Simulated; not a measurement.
# Simulated STM of Pb(331), part 4 of 4

Aim: Tersoff-Hamann images and vacuum spectra of Pb(331).

Plane-wave DFT, PBEsol, built-in PAW (the session's first sound run).

So far, work function, upper face (eV): step 2 (relaxing the slab, PBEsol) 3.88; step 3 (images and spectra, PBEsol) 3.89; step 4 (another functional: hamiltonian.xc = "r2scan") 3.88; step 5 (another functional: hamiltonian.xc = "rpbe") 3.67; step 6 (another functional: hamiltonian.xc = "hse06") 3.86.

**8. Varying the input**

Level of this step: plane-wave DFT, PBEsol, built-in PAW; Tersoff-Hamann images.

Another changed input: it repeats the earlier run that gave the images with basis.ecutwfc to 40.4 Ry, scf.eigensolver.kind to davidson and basis.precision to f64; its output block differs too.

Input file input.yaml:

```yaml
crystal:
  lattice:
    - [3.50017857, -1.1e-09, 0.0]
    - [-1.7500892825, 7.6284623306, 0.0]
    - [0.0, 0.0, 24.9492551786]
  atoms:
    - { symbol: Pb, position: [0.05263158, 0.10526316, 0.3406915332] }
    - { symbol: Pb, position: [0.736842105, 0.47368421, 0.386208238] }
    - { symbol: Pb, position: [0.4228816093, 0.8483944193, 0.4236472134] }
    - { symbol: Pb, position: [0.1066328675, 0.20965772, 0.4710092463] }
    - { symbol: Pb, position: [0.793379352, 0.5858190386, 0.5149592457] }
    - { symbol: Pb, position: [0.4792485415, 0.9472686645, 0.5632947081] }
    - { symbol: Pb, position: [0.166243011, 0.328092416, 0.6015640678] }
    - { symbol: Pb, position: [0.8449438161, 0.6741521683, 0.6443263981] }
kpoints:
  mp_grid: { grid: [18, 8, 1] }
hamiltonian:
  xc: pbesol
scf:
  occupations: { method: fermi_dirac, width: 0.05 }
  convergence: { dr2_threshold: 1.0e-09 }
  n_extra_bands: 18
  eigensolver: { kind: davidson }
efield:
  axis: 3
  dipole_correction: true
  ramp_position: 0.97
  ramp_width: 0.06
output:
  band_densities: [{ e_range: [-1.0, 0] }, { e_range: [0, 1.0] }]
  write_potential: true
  write_density: true
  volumetric_format: npy
basis:
  ecutwfc: "40.4 Ry"
  precision: f64
```

Run with:

```console
$ dft run input.yaml --threads 4 --pin off --max-ram 12288MiB --backend cpu --events-out ev --progress --plain --runs-dir out
```

Numbers of over 12 decimals in the logs are rounded to 6 here.

The program printed:

```text
[...]
Crystal: 8 atoms, lattice volume = 666.170 Å³
Basis set: ecut = 549.670002 eV, 19521 PW (Γ)
Bands: 74, of which v1, the nominal top of the filled ones, is band 56 counted from 1 (55 counted from 0)
Symmetry: 1 space group operations
[...]
k-points: 74 of 144 (time reversal used)
[...]
SCF iter   1: F=—  HF=-94038.129825 eV  |F-HF|=—  |Δ(HF+E_count)|=         —  Δρ=1.62e-3  dr2=5.05e-2  ethr=1.77e-3  p=-0.001 e·Å  D=-2.49e-4 V/Å  ΔV_dip=0.01 eV  dr2_dipole=3.91e-4  V_vac-E_F(+/−)=3.88/3.88 eV  ⟨swp⟩=18.3  Hψ=26786  notcnv=31
[...]
SCF iter   4: F=—  HF=-94038.128445 eV  |F-HF|=—  |Δ(HF+E_count)|=   7.43e-5  Δρ=5.52e-5  dr2=3.71e-5  ethr=3.84e-8  p=-0.002 e·Å  D=-4.39e-4 V/Å  ΔV_dip=0.01 eV  dr2_dipole=1.13e-6  V_vac-E_F(+/−)=3.89/3.87 eV  ⟨swp⟩=4.8  Hψ=25848  notcnv=0  defer=21
eigensolver tolerance schedule: the retry pair's looser diagonalisation over-reported the residual by 0.16 of it (diagonalisation noise at 0.17 of the residual, at the tolerance the schedule requests for it); recorded, not acted on — ethr = c·dr2/N_el stays at c = 1.0e-1
SCF iter   5: F=—  HF=-94038.128446 eV  |F-HF|=—  |Δ(HF+E_count)|=   1.92e-6  Δρ=1.54e-5  dr2=2.64e-6  ethr=3.31e-8  p=-0.002 e·Å  D=-4.47e-4 V/Å  ΔV_dip=0.01 eV  dr2_dipole=6.04e-8  V_vac-E_F(+/−)=3.89/3.88 eV  ⟨swp⟩=3.6  Hψ=10462  notcnv=0  defer=37
[...]
SCF iter   9: F=-94038.128448 eV  HF=-94038.128448 eV  |F-HF|=5.82e-11  |Δ(HF+E_count)|=   4.05e-9  Δρ=2.16e-7  dr2=4.58e-10  ethr=3.23e-12  p=-0.002 e·Å  D=-4.51e-4 V/Å  ΔV_dip=0.01 eV  dr2_dipole=8.22e-13  V_vac-E_F(+/−)=3.89/3.87 eV  ⟨swp⟩=4.8  Hψ=14878  notcnv=0  defer=2
SCF 1 converged in 9 iterations: F = -94038.128448 eV  dr2 = 4.58e-10
[...]
SCF converged after 9 iterations
Free energy (F): -94038.128448 eV
[...]
Internal energy: -94038.090053 eV  (E = F + TS)
E sigma→0 (E₀):  -94038.109250 eV
Entropy (-TS):   -0.038395 eV (-4.799 meV/atom)
Fermi energy:    1.451772 eV
Dipole field:    D = -0.000452 V/Å  (p = -0.001664 e·Å, saw-weighted, corrected)
Work function:   Φ+ = 3.8857 eV   Φ− = 3.8744 eV
[...]
--- Band table (eV; the first three rows and the last of 74) ---
  k-point 0: bands = [... 52 lower, 0.7022, 1.0586, 2.1121, 2.6195, 2.6682, 3.4732, 3.8221, 4.2646, ... 14 higher]
  k-point 1: bands = [... 52 lower, 0.4747, 1.1975, 1.8070, 2.2728, 3.1690, 3.3045, 4.2274, 4.2518, ... 14 higher]
  k-point 2: bands = [... 52 lower, 0.3507, 0.9071, 1.4277, 2.4443, 3.0494, 3.4855, 3.8026, 3.9826, ... 14 higher]
  k-point 73: bands = [... 52 lower, -0.8767, -0.4839, -0.4222, -0.1631, 1.3200, 1.4756, 2.3629, 2.6521, ... 14 higher]
--- Band densities, each state counted as filled ---
  window                                       electrons  max residual (eV)  cut levels
  e_range: [-1, 0]                              4.652778             6.2e-6           0
  e_range: [0, 1]                               4.305556             4.2e-4           0
```

Run time: 6.9 min. Hardware: 4 threads of Arm Neoverse V1, shared host; peak memory 4.8 GiB.

Numbers from this step:

* energy at zero smearing: -94038.1093 eV
* work function, upper face: 3.886 eV
* dipole along the normal: -0.001664 e·Å
* decay constant at -1 V: 1.104 Å⁻¹
* decay constant at +1 V: 0.9681 Å⁻¹

Tip height over the top atom over a1 and a2. Constant current at the density 8.684e-05 e/Å^3, sample bias -1 V.

Ten even steps from '0' (2.62 Å) to '9' (3.89 Å), each cell a mean:
```
444433333333333333333334444
555555555554444555555555555
776666666666666666666667777
888887777777777777788888888
988888888888888888888899999
999999999999999999999999999
999999999999999999999999999
999999999999999999999999999
999999999999999999999999999
998888888888889999999999999
888888888888888888888888888
777777777777777777777777777
666666666666666666666666666
555555555555555555555555555
333333333334444444444444443
222222222222223333333332222
111111111111111111111111111
111111111111000000000111111
000000000000000000000000000
000000000000000000000000000
000000000000000000000000000
222222111111111111111112222
```
Columns: a1 from 0 to 0.963; rows upwards: a2 from 0 to 0.967.

Tip height over the top atom over a1 and a2. Constant current at the density 1.273e-04 e/Å^3, sample bias +1 V.

Ten even steps from '0' (2.73 Å) to '9' (3.89 Å), each cell a mean:
```
444444444444333444444444444
666666555555555555555666666
777777766666666666777777777
888888887777777788888888888
999988888888888888899999999
999999998888899999999999999
999999999999999999999999999
999999999999999999999999999
999888888888889999999999999
888888888888888888888888888
777777777777777778888888877
666666666666666666667666666
555555555555555555555555555
444444444444444444444444444
333333333333333333333333333
222222222222222222222222222
111111111111111111111111111
000000000000000000000000000
000000000000000000000000000
000000000000000000000000000
111111111111000000111111111
333322222222222222222222233
```
Columns: a1 from 0 to 0.963; rows upwards: a2 from 0 to 0.967.

```
                                    quantity   this run  earlier run  difference
              work function, upper face (eV)      3.886        3.886     -3.9e-5
               dipole along the normal (e·Å)  -0.001664    -0.001668      4.1e-6
                decay constant at -1 V (Å⁻¹)      1.104        1.104     -1.3e-4
corrugation at -1 V, setpoint from 3.5 Å (Å)      1.270        1.269      7.9e-4
                decay constant at +1 V (Å⁻¹)     0.9681       0.9682     -1.5e-4
corrugation at +1 V, setpoint from 3.5 Å (Å)      1.173        1.173     -2.8e-4
```

Nothing in the table moves by 0.01 in its unit (for the dipole 0.5 % and 5e-5 e·Å).

**9. Results**

```yaml
work_function: 3.89 eV
filled_states_sample_bias_minus_0p3_v_setpoint_the_mean_density_at_3p5_a: corrugation 1.6 Å, highest over Pb
filled_states_sample_bias_minus_1_v_setpoint_the_mean_density_at_3p5_a: corrugation 1.3 Å, highest over Pb
filled_states_sample_bias_minus_2_v_setpoint_the_mean_density_at_3p5_a: corrugation 1.2 Å, highest over Pb
empty_states_sample_bias_plus_0p3_v_setpoint_the_mean_density_at_3p5_a: corrugation 1.4 Å, highest over Pb
empty_states_sample_bias_plus_1_v_setpoint_the_mean_density_at_3p5_a: corrugation 1.2 Å, highest over Pb
empty_states_sample_bias_plus_2_v_setpoint_the_mean_density_at_3p5_a: corrugation 1.3 Å, highest over Pb
```

What this shows: The bright spots lie over Pb in the filled states and over Pb in the empty states, with corrugations from 1.2 to 1.6 Å. Between 3 and 5 Å the density falls as exp(−2κz) with κ from 0.85 to 1.13 Å⁻¹, so the current drops by a factor of 5.5 to 9.6 per ångström. On this stepped face the corrugation is mostly the profile of the step. The Tersoff-Hamann model takes an s-wave tip and leaves out forces between tip and sample. The in-plane cell was held at the value typed in, not relaxed. Spin-orbit coupling is left out, which matters for the bands of elements this heavy.

[Logs are printed without paths, hosts, clocks, repeated set-up lines and the standing remarks that a program may print on its own settings, such as how far it seeks lower states.]

[Hosts, paths, dates, database ids (printed as entryN), source tags and the programs' standing remarks are cut or masked in the printed files.]
